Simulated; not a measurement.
# Simulated STM of 2 layers of LiF on Fe(100), part 2 of 3

What would an STM show on 2 layers of LiF on Fe(100) at several biases?

Plane-wave DFT, PBE-D3(BJ), built-in PAW (the session's first sound run).

So far, work function, upper face (eV): step 2 (relaxing the slab) 2.48.

### 3. Band densities for the images

This step: plane-wave DFT, PBE-D3(BJ), built-in PAW; Tersoff-Hamann images.

In the Tersoff-Hamann model the current follows the density of the states between the Fermi level and the bias, at the tip's place. That density is a faint tail, so the mesh is dense, empty bands are added and converged tightly, and narrow windows give the spectrum.

File input.yaml:

```yaml
crystal:
  lattice:
    - [2.84964033, 0.0, 0.0]
    - [0.0, 2.84964033, 0.0]
    - [0.0, 0.0, 25.92]
  atoms:
    - { symbol: Fe, position: [0.5, 0.5, 0.3279320988], spin: 2.5 }
    - { symbol: Fe, position: [0.0, 0.0, 0.3832947531], spin: 2.5 }
    - { symbol: Fe, position: [0.5, 0.5, 0.4399603853], spin: 2.5 }
    - { symbol: Fe, position: [0.0, 0.0, 0.4916875532], spin: 2.5 }
    - { symbol: F, position: [0.0, 0.0, 0.5816637208] }
    - { symbol: Li, position: [0.5, 0.5, 0.580375299] }
    - { symbol: F, position: [0.5, 0.5, 0.6599964678] }
    - { symbol: Li, position: [0.0, 0.0, 0.6575597689] }
magnetization:
  spin_polarized: true
kpoints:
  mp_grid: { grid: [22, 22, 1] }
hamiltonian:
  xc: pbe
  dispersion: d3bj
scf:
  occupations: { method: fermi_dirac, width: 0.05 }
  convergence: { dr2_threshold: 1.0e-09 }
  n_extra_bands: 18
efield:
  axis: 3
  dipole_correction: true
  ramp_position: 0.97
  ramp_width: 0.06
output:
  band_densities:
    - { e_range: [-0.05, 0] }
    - { e_range: [-0.4, 0] }
    - { e_range: [-1.2, 0] }
    - { e_range: [0, 0.05] }
    - { e_range: [0, 0.4] }
    - { e_range: [0, 1.2] }
    - { e_range: [-2.0, -1.8] }
    - { e_range: [-1.8, -1.6] }
    - { e_range: [-1.6, -1.4] }
    - { e_range: [-1.4, -1.2] }
    - { e_range: [-1.2, -1.0] }
    - { e_range: [-1.0, -0.8] }
    - { e_range: [-0.8, -0.6] }
    - { e_range: [-0.6, -0.4] }
    - { e_range: [-0.4, -0.2] }
    - { e_range: [-0.2, 0.0] }
    - { e_range: [0.0, 0.2] }
    - { e_range: [0.2, 0.4] }
    - { e_range: [0.4, 0.6] }
    - { e_range: [0.6, 0.8] }
    - { e_range: [0.8, 1.0] }
    - { e_range: [1.0, 1.2] }
    - { e_range: [1.2, 1.4] }
    - { e_range: [1.4, 1.6] }
    - { e_range: [1.6, 1.8] }
    - { e_range: [1.8, 2.0] }
  band_residual_tolerance: 0.0001
  dos: { projected: true, e_range: [-5, 4] }
  write_potential: true
  write_density: true
  volumetric_format: npy
basis:
  ecutwfc: "600 eV"
```

Launch:

```sh
$ dft run input.yaml --threads 4 --pin off --max-ram 6144MiB --backend cpu --events-out ev --progress --plain --runs-dir out
```

Numbers of over 12 decimals in the logs are rounded to 6 here.

Log:

```text
[...]
Crystal: 8 atoms, lattice volume = 210.482 Å³
Basis set: ecut = 600 eV, 7019 PW (Γ)
Bands: 60, of which v1, the nominal top of the filled ones, is band 42 counted from 1 (41 counted from 0)
Symmetry: 8 space group operations
k-points: 78 of 484
[...]
Starting moments: Σ|m| = 10 μB on 4 of 8 sites
[...]
SCF iter   1: F=—  HF=-19954.208848 eV  |F-HF|=—  |Δ(HF+E_count)|=         —  Δρ=5.59e-2 (↑3.61e-2 ↓5.59e-2)  dr2=1.52e1  dr2_m=2.51e0  M=10.774 μB ∫|m|=10.900 μB  β_m=1.00  ethr=3.10e-3  p=0.000 e·Å  D=2.65e-8 V/Å  ΔV_dip=-0.00 eV  dr2_dipole=1.11e0  V_vac-E_F(+/−)=7.44/7.44 eV  ⟨swp⟩=10.2  Hψ=48840  notcnv=0  defer=345
[...]
SCF iter  16: F=-19953.052951 eV  HF=-19953.052951 eV  |F-HF|=3.97e-10  |Δ(HF+E_count)|=  1.46e-11  Δρ=2.73e-7 (↑1.62e-7 ↓2.73e-7)  dr2=3.96e-10  dr2_m=1.69e-11  M=10.857 μB ∫|m|=11.333 μB  ethr=1.00e-12  p=0.065 e·Å  D=5.62e-2 V/Å  ΔV_dip=-1.46 eV  dr2_dipole=7.17e-12  V_vac-E_F(+/−)=2.46/3.92 eV  ⟨swp⟩=18.1  Hψ=50865  notcnv=0
[...]
SCF 1 converged in 16 iterations: F = -19953.052951 eV  dr2 = 3.96e-10
[...]
solved again in the potential of the output density, not every published eigenvalue holds within its bar: in spin ↑, 88 eigenvalues moved, the lowest at band 2; the one that moved furthest (k=77, band 2), published at -85.001 eV, moved by 0.00013 eV, against a bar of 0.00012 eV; in spin ↓, 22 eigenvalues moved, the lowest at band 2; the one that moved furthest (k=77, band 2), published at -82.053 eV, moved by 0.00013 [...]
[...]
SCF converged after 16 iterations
Magnetization: 10.8571 μB (47.4286 up, 36.5714 down)
Absolute magnetization: 11.3338 μB (∫|ρ↑−ρ↓|, with the PAW one-centre terms)
[...]
Per-site moments (μB) at R_I (Å): [(2.955613, 1.020423), (2.497994, 1.020423), (2.413870, 0.998376), (2.842568, 0.962025), (0.023216, 0.811481), (-0.00167885, 0.831302), (0.000454496, 0.831596), (0.000538869, 0.811481)]
Free energy (F): -19953.052951 eV
[...]
Internal energy: -19953.001946 eV  (E = F + TS)
E sigma→0 (E₀):  -19953.027449 eV
Entropy (-TS):   -0.051005 eV (-6.376 meV/atom)
Fermi energy:    3.123037 eV
Dipole field:    D = 0.056241 V/Å  (p = 0.065419 e·Å, saw-weighted, corrected)
Work function:   Φ+ = 2.4644 eV   Φ− = 3.9222 eV
[...]
--- Band table (eV; the first three rows and the last of 156) ---
  k-point 0 ↑: bands = [... 38 lower, 1.1211, 1.1661, 1.3470, 1.3470, 1.5154, 1.8557, 2.0519, 2.4862, ... 14 higher]
  k-point 1 ↑: bands = [... 38 lower, 1.0647, 1.1332, 1.3638, 1.4420, 1.5288, 1.8578, 2.0137, 2.4489, ... 14 higher]
  k-point 2 ↑: bands = [... 38 lower, 0.9190, 1.1692, 1.4093, 1.5641, 1.5764, 1.8601, 1.9346, 2.3548, ... 14 higher]
  k-point 77 ↓: bands = [... 38 lower, 4.4448, 4.6150, 5.0065, 5.0180, 5.0205, 5.0207, 5.1469, 5.1737, ... 14 higher]
--- Band densities, each state counted as filled ---
  window                                       electrons  max residual (eV)  cut levels
  e_range: [-0.05, 0]                0.033058 + 0.303719             5.2e-6           0
  e_range: [-0.4, 0]                 0.597107 + 1.154959             5.2e-6           0
  e_range: [-1.2, 0]                 3.997934 + 3.861570             5.2e-6           0
  e_range: [0, 0.05]                 0.082645 + 0.280992             6.1e-6           0
  e_range: [0, 0.4]                  0.355372 + 1.880165             9.2e-6           0
  e_range: [0, 1.2]                  0.876033 + 4.028926             4.9e-5           0
  e_range: [-2, -1.8]                0.743802 + 0.340909             3.3e-6           0
  e_range: [-1.8, -1.6]              1.183884 + 0.605372             3.6e-6           0
  e_range: [-1.6, -1.4]              1.314050 + 0.911157             3.6e-6           0
  e_range: [-1.4, -1.2]              1.669421 + 0.933884             3.6e-6           0
  e_range: [-1.2, -1]                1.530992 + 1.028926             3.7e-6           0
  e_range: [-1, -0.8]                0.623967 + 0.586777             3.5e-6           0
  e_range: [-0.8, -0.6]              0.450413 + 0.619835             3.3e-6           0
  e_range: [-0.6, -0.4]              0.795455 + 0.471074             3.5e-6           0
  e_range: [-0.4, -0.2]              0.419421 + 0.351240             3.1e-6           0
  e_range: [-0.2, 0]                 0.177686 + 0.803719             5.2e-6           0
  e_range: [0, 0.2]                  0.169421 + 1.154959             8.4e-6           0
  e_range: [0.2, 0.4]                0.185950 + 0.725207             9.2e-6           0
  e_range: [0.4, 0.6]                0.066116 + 0.491736             3.5e-5           0
  e_range: [0.6, 0.8]                0.198347 + 0.547521             3.5e-5           0
  e_range: [0.8, 1]                  0.140496 + 0.409091             2.8e-5           0
  e_range: [1, 1.2]                  0.115702 + 0.700413             4.9e-5           0
  e_range: [1.2, 1.4]                0.148760 + 1.673554             4.1e-5           0
  e_range: [1.4, 1.6]                0.097107 + 1.210744             2.6e-5           0
  e_range: [1.6, 1.8]                0.192149 + 1.233471             3.2e-5           0
  e_range: [1.8, 2]                  0.157025 + 1.388430             2.3e-5           0
```

Run time: 2.5 min. Hardware: 4 threads of Intel Xeon at 2.60GHz (Ice Lake), shared host; peak memory 3.3 GiB.

In the SCF lines HF is the Harris–Foulkes energy and dr2 the Hartree energy of the density residual, in eV; the loop may stop once dr2 is under the threshold and the program's other checks hold. Hψ counts applications of the Hamiltonian.

This step gave:

* energy at zero smearing: -19953.0274 eV
* total moment: 10.86 μB
* site moments: 2.956, 2.498, 2.414, 2.843, 0.02322, -0.001679, 4.54e-4, 5.39e-4 μB
* work function, upper face: 2.464 eV
* work function, lower face: 3.922 eV
* dipole along the normal: 0.06542 e·Å
* decay constant at -0.05 V: 0.9931 Å⁻¹
* decay constant at -0.4 V: 0.8960 Å⁻¹
* decay constant at -1.2 V: 0.9140 Å⁻¹
* decay constant at +0.05 V: 1.014 Å⁻¹
* decay constant at +0.4 V: 0.9611 Å⁻¹
* decay constant at +1.2 V: 0.5861 Å⁻¹
* step between the vacuum levels: -1.458 eV

Tip height over the top atom over a1 and a2. Constant current at the density 1.221e-07 e/Å^3, sample bias +0.4 V, tip polarisation 0.4 along the up spin.

Ten even steps from '0' (2.89 Å) to '9' (3.10 Å):
```
000012233444444433221000
000112234445554443221100
001122344555555544322110
111223345556665554332211
122233455666666655433222
222334556677777665543322
333445567788888776554433
334455677888888877655443
444556678899999887665544
444556788999999988765544
445566788999999988766554
445566788999999988766554
445566788999999988766554
444556788999999988765544
444556678899999887665544
334455677888888877655443
333445567788888776554433
222334556677777665543322
122233455666666655433222
111223345556665554332211
001122344555555544322110
000112234445554443221100
000012233444444433221000
000011233444444433211000
```
Columns: a1 from 0 to 0.958; rows upwards: a2 from 0 to 0.958.

Tip height over the top atom over a1 and a2. Constant current at the density 4.194e-06 e/Å^3, sample bias +1.2 V.

Values in Å, 12 rows by 16 columns, each cell a mean:
```
2.983 2.983 2.986 2.988 2.992 2.994 2.996 2.998 2.998 2.997 2.996 2.994 2.990 2.988 2.985 2.983
2.985 2.986 2.989 2.992 2.995 2.998 3.001 3.002 3.002 3.002 3.000 2.998 2.994 2.991 2.988 2.986
2.989 2.990 2.993 2.996 3.000 3.003 3.006 3.008 3.008 3.008 3.005 3.003 2.999 2.996 2.992 2.990
2.993 2.994 2.997 3.001 3.005 3.009 3.012 3.013 3.014 3.013 3.010 3.008 3.003 3.000 2.996 2.994
2.995 2.997 3.001 3.004 3.009 3.012 3.016 3.017 3.017 3.017 3.014 3.012 3.007 3.003 2.999 2.996
2.997 2.998 3.002 3.006 3.011 3.014 3.017 3.018 3.018 3.018 3.016 3.013 3.009 3.005 3.000 2.998
2.996 2.998 3.001 3.005 3.010 3.014 3.017 3.018 3.018 3.018 3.016 3.013 3.008 3.005 3.000 2.997
2.994 2.996 2.999 3.003 3.007 3.011 3.014 3.016 3.016 3.015 3.012 3.010 3.005 3.002 2.997 2.995
2.991 2.992 2.995 2.999 3.003 3.006 3.009 3.011 3.011 3.011 3.008 3.005 3.001 2.998 2.994 2.992
2.987 2.988 2.991 2.994 2.998 3.001 3.004 3.005 3.005 3.005 3.003 3.000 2.996 2.993 2.990 2.988
2.984 2.985 2.987 2.990 2.993 2.996 2.998 3.000 3.000 2.999 2.997 2.995 2.992 2.989 2.986 2.984
2.982 2.983 2.985 2.987 2.991 2.993 2.995 2.997 2.997 2.996 2.994 2.992 2.989 2.987 2.984 2.982
```
Columns: a1 from 0 to 0.958; rows upwards: a2 from 0 to 0.958.

Tip height over the top atom over a1 and a2. Constant current at the density 7.499e-07 e/Å^3, sample bias -1.2 V.

Values in Å, 12 rows by 16 columns, each cell a mean:
```
2.94 2.95 2.95 2.96 2.97 2.98 2.99 3.00 3.00 2.99 2.99 2.98 2.97 2.96 2.95 2.95
2.95 2.96 2.96 2.97 2.98 2.99 3.00 3.01 3.01 3.01 3.00 2.99 2.98 2.97 2.96 2.95
2.97 2.97 2.98 2.99 3.00 3.01 3.02 3.02 3.02 3.02 3.01 3.01 2.99 2.98 2.97 2.97
2.98 2.98 2.99 3.00 3.01 3.02 3.03 3.04 3.04 3.04 3.03 3.02 3.01 3.00 2.99 2.98
2.99 2.99 3.00 3.01 3.02 3.03 3.04 3.05 3.05 3.05 3.04 3.03 3.02 3.01 3.00 2.99
2.99 3.00 3.01 3.02 3.03 3.04 3.05 3.05 3.05 3.05 3.05 3.04 3.02 3.01 3.00 3.00
2.99 3.00 3.00 3.01 3.03 3.04 3.05 3.05 3.05 3.05 3.04 3.04 3.02 3.01 3.00 2.99
2.98 2.99 3.00 3.01 3.02 3.03 3.04 3.04 3.04 3.04 3.04 3.03 3.01 3.00 2.99 2.99
2.97 2.98 2.98 2.99 3.01 3.02 3.03 3.03 3.03 3.03 3.02 3.01 3.00 2.99 2.98 2.97
2.96 2.96 2.97 2.98 2.99 3.00 3.01 3.01 3.02 3.01 3.01 3.00 2.99 2.98 2.97 2.96
2.95 2.95 2.96 2.97 2.98 2.99 3.00 3.00 3.00 3.00 2.99 2.99 2.97 2.96 2.95 2.95
2.94 2.94 2.95 2.96 2.97 2.98 2.99 2.99 2.99 2.99 2.99 2.98 2.97 2.96 2.95 2.94
```
Columns: a1 from 0 to 0.958; rows upwards: a2 from 0 to 0.958.

Tip height over the top atom over a1 and a2. Constant current at the density 2.585e-08 e/Å^3, sample bias -1.2 V, tip polarisation 0.4 along the up spin.

Ten even steps from '_' (4.997 Å) to '@' (5.010 Å):
```
....__________________________________________..
____________________..........__________________
__________________..............________________
______________......::::::::::......____________
____________....::::----------::::....__________
__________....::------------------::....________
________....::------==++++++==------::....______
________..::----==++**********++==----::..______
______....::----++****######****++----::....____
____....::----==****##%%@@%%##****==----::....__
____....::----++**##%%@@@@@@%%##**++----::....__
____....::----++**##@@@@@@@@@@##**++----::....__
____....::----++**##%%@@@@@@%%##**++----::....__
____....::----==****##%%@@%%##****==----::....__
______....::----++****######****++----::....____
________..::----==++**********++==----::..______
________....::------==++++++==------::....______
__________....::------------------::....________
____________....::::----------::::....__________
______________......::::::::::......____________
__________________..............________________
____________________..........__________________
....__________________________________________..
....__________________________________________..
```
Columns: a1 from 0 to 0.958; rows upwards: a2 from 0 to 0.958.

Density over a1 and a2. Constant height 5 Å over the top atom, sample bias -1.2 V, tip polarisation 0.4 along the up spin.

Values in units of 1e-8 e/Å³, 12 rows by 16 columns, each cell a mean:
```
2.6 2.6 2.6 2.6 2.6 2.6 2.6 2.6 2.6 2.6 2.6 2.6 2.6 2.6 2.6 2.6
2.6 2.6 2.6 2.6 2.6 2.6 2.6 2.6 2.6 2.6 2.6 2.6 2.6 2.6 2.6 2.6
2.6 2.6 2.6 2.6 2.6 2.6 2.6 2.6 2.6 2.6 2.6 2.6 2.6 2.6 2.6 2.6
2.6 2.6 2.6 2.6 2.6 2.6 2.6 2.6 2.6 2.6 2.6 2.6 2.6 2.6 2.6 2.6
2.6 2.6 2.6 2.6 2.6 2.6 2.6 2.6 2.6 2.6 2.6 2.6 2.6 2.6 2.6 2.6
2.6 2.6 2.6 2.6 2.6 2.6 2.6 2.6 2.6 2.6 2.6 2.6 2.6 2.6 2.6 2.6
2.6 2.6 2.6 2.6 2.6 2.6 2.6 2.6 2.6 2.6 2.6 2.6 2.6 2.6 2.6 2.6
2.6 2.6 2.6 2.6 2.6 2.6 2.6 2.6 2.6 2.6 2.6 2.6 2.6 2.6 2.6 2.6
2.6 2.6 2.6 2.6 2.6 2.6 2.6 2.6 2.6 2.6 2.6 2.6 2.6 2.6 2.6 2.6
2.6 2.6 2.6 2.6 2.6 2.6 2.6 2.6 2.6 2.6 2.6 2.6 2.6 2.6 2.6 2.6
2.6 2.6 2.6 2.6 2.6 2.6 2.6 2.6 2.6 2.6 2.6 2.6 2.6 2.6 2.6 2.6
2.6 2.6 2.6 2.6 2.6 2.6 2.6 2.6 2.6 2.6 2.6 2.6 2.6 2.6 2.6 2.6
```
Columns: a1 from 0 to 0.958; rows upwards: a2 from 0 to 0.958.

Table of local density of states 4 A over the top atom by energy, zero at the Fermi level; values in e/(Å³ eV):

```tsv
energy (eV)	mean over the cell	over F (atom 7)	over Li (atom 8)
-1.90	5.3e-9	6.0e-9	4.9e-9
-1.70	7.5e-9	7.5e-9	7.8e-9
-1.50	9.3e-9	1.1e-8	7.8e-9
-1.30	1.8e-7	1.9e-7	1.7e-7
-1.10	1.5e-8	1.7e-8	1.4e-8
-0.90	2.2e-8	2.4e-8	2.0e-8
-0.70	5.4e-8	5.7e-8	5.1e-8
-0.50	2.4e-7	2.5e-7	2.4e-7
-0.30	1.7e-7	1.8e-7	1.7e-7
-0.10	9.0e-8	9.3e-8	8.8e-8
-0.03	9.1e-8	8.8e-8	9.5e-8
0.03	5.5e-8	5.9e-8	5.2e-8
0.10	6.5e-8	7.0e-8	6.0e-8
0.30	3.0e-8	3.3e-8	2.8e-8
0.50	4.5e-8	4.7e-8	4.3e-8
0.70	5.6e-8	5.5e-8	5.8e-8
0.90	2.2e-6	2.3e-6	2.2e-6
1.10	4.2e-6	4.2e-6	4.2e-6
1.30	4.2e-5	4.2e-5	4.2e-5
1.50	8.3e-5	8.4e-5	8.3e-5
1.70	0.00219	0.00220	0.00219
1.90	0.00405	0.00406	0.00405
```

The spin polarisation of the vacuum states at 4 A by energy, zero at the Fermi level:

```tsv
energy (eV)	mean over the cell	over F (atom 7)	over Li (atom 8)
-1.90	0.390	0.404	0.383
-1.70	0.168	-0.0560	0.367
-1.50	0.155	0.0461	0.296
-1.30	0.912	0.889	0.936
-1.10	0.162	0.0307	0.319
-0.90	0.249	0.198	0.304
-0.70	0.282	0.252	0.311
-0.50	0.910	0.897	0.923
-0.30	0.861	0.835	0.888
-0.10	0.327	0.350	0.302
-0.03	-0.876	-0.889	-0.864
0.03	-0.489	-0.487	-0.491
0.10	-0.191	-0.154	-0.234
0.30	-0.204	-0.258	-0.145
0.50	-0.757	-0.770	-0.743
0.70	-0.0304	-0.0883	0.0216
0.90	-0.961	-0.966	-0.956
1.10	-0.992	-0.992	-0.991
1.30	-0.998	-0.998	-0.997
1.50	0.145	0.143	0.146
1.70	-0.0558	-0.0560	-0.0559
1.90	0.0745	0.0742	0.0744
```

States from -0.05 to 0 eV. Planar mean of the window's density against height over the top atom:

```tsv
height over the top atom (Å)	planar mean of the window's density (e/Å³)
1.50	4.7e-7
1.75	3.1e-7
2.00	2.1e-7
2.25	1.3e-7
2.50	8.4e-8
2.75	5.3e-8
3.00	3.3e-8
3.25	2.0e-8
3.50	1.2e-8
3.75	7.5e-9
4.00	4.6e-9
4.25	2.8e-9
4.50	1.7e-9
4.75	1.0e-9
5.00	6.3e-10
5.25	3.9e-10
5.50	2.4e-10
5.75	1.5e-10
6.00	1.0e-10
6.25	7.0e-11
6.50	5.4e-11
6.75	4.6e-11
7.00	4.7e-11
```

Projected DOS per atom over height of the atomic layer and energy from the Fermi level. Layers: Fe Fe Fe Fe LiF LiF from below.

Values in states/eV, 22 rows by 6 columns, each cell a mean:
```
0.18 0.20 0.21 0.18 0.06 0.13
0.22 0.24 0.26 0.17 0.05 0.14
0.23 0.31 0.31 0.20 0.05 0.12
0.28 0.55 0.61 0.29 0.05 0.12
0.79 1.67 1.73 0.96 0.05 0.12
1.01 1.63 1.79 1.81 0.06 0.06
2.21 1.62 1.54 1.43 0.04 0.00
1.06 0.58 0.49 0.63 0.03 0.00
1.34 0.53 0.35 0.96 0.03 0.00
2.13 0.89 0.67 2.30 0.03 0.00
0.82 1.18 1.33 0.75 0.03 0.00
0.92 1.60 1.82 0.99 0.03 0.00
2.11 3.43 3.69 2.40 0.04 0.00
2.31 2.80 2.59 2.32 0.03 0.00
1.54 1.22 0.92 1.13 0.02 0.00
2.34 1.32 1.33 2.55 0.02 0.00
2.73 1.22 1.23 2.17 0.03 0.00
1.56 1.29 1.28 1.40 0.02 0.00
1.43 1.33 1.28 1.41 0.02 0.00
1.08 1.02 0.96 0.94 0.02 0.00
0.69 0.96 1.05 0.88 0.02 0.00
0.32 0.50 0.52 0.31 0.02 0.01
```
Columns: height of the atomic layer (Å) from 8.5 to 17.1 (not evenly spaced); rows upwards: energy from the Fermi level (eV) from -4.97 to 3.92.

Site moment by atom:

```tsv
atom	site moment (μB)
Fe1	2.96
Fe2	2.50
Fe3	2.41
Fe4	2.84
F5	0.02
Li6	0.00
F7	0.00
Li8	0.00
```

Spin density in the ca plane at fractional y = 0.000, with atoms of Fe and F and Li within 0.2 Å of it.

Values in e/Å³, 5 rows by 16 columns, each cell a mean:
```
0.0 0.0 0.0 0.4 1.7 0.0 0.9 1.5 0.0 0.0 0.0 0.0 0.0 0.0 0.0 0.0
0.0 0.0 0.0 0.0 0.1 0.0 0.0 0.1 0.0 0.0 0.0 0.0 0.0 0.0 0.0 0.0
0.0 0.0 0.0 0.0 0.0 0.0 0.0 0.0 0.0 0.0 0.0 0.0 0.0 0.0 0.0 0.0
0.0 0.0 0.0 0.1 0.3 0.0 0.1 0.3 0.0 0.0 0.0 0.0 0.0 0.0 0.0 0.0
0.0 0.0 0.0 0.6 2.8 0.0 1.6 2.4 0.0 0.0 0.0 0.0 0.0 0.0 0.0 0.0
```
Columns run along c (16.0 Å, from fractional 0.23 to 0.84 of the cell), rows up along a (2.8 Å). Atoms in or near the plane, at fractional coordinates: Fe at (0.38, 0.00), Fe at (0.49, 0.00), F at (0.58, 0.00), Li at (0.66, 0.00).

Band density in the ca plane at fractional y = 0.000, with atoms of Fe and F and Li within 0.2 Å of it.

Ten steps, logarithmic in the rise over the least value, from '0' (0.00 Å⁻³) to '9' (0.18 Å⁻³), each cell a mean:
```
00000111125763101478731001100000000000000000
00000111123332001344431000000000000000000000
00001111111010000111211000000000000000000000
00001111100000000000110000000000000000000000
00001111110000000111110000000000000000000000
00001111112121001232321000000000000000000000
00000111124553001467631001000000000000000000
00000011125873001389830012100000000000000000
```
Columns run along c (16.0 Å, from fractional 0.23 to 0.84 of the cell), rows up along a (2.8 Å). Atoms in or near the plane, at fractional coordinates: Fe at (0.38, 0.00), Fe at (0.49, 0.00), F at (0.58, 0.00), Li at (0.66, 0.00).

(Part 2 of 3 ends here.)

[Logs are printed without paths, hosts, clocks, repeated set-up lines and the standing remarks that a program may print on its own settings, such as how far it seeks lower states.]

[Hosts, paths, dates, database ids (printed as entryN), source tags and the programs' standing remarks are cut or masked in the printed files.]
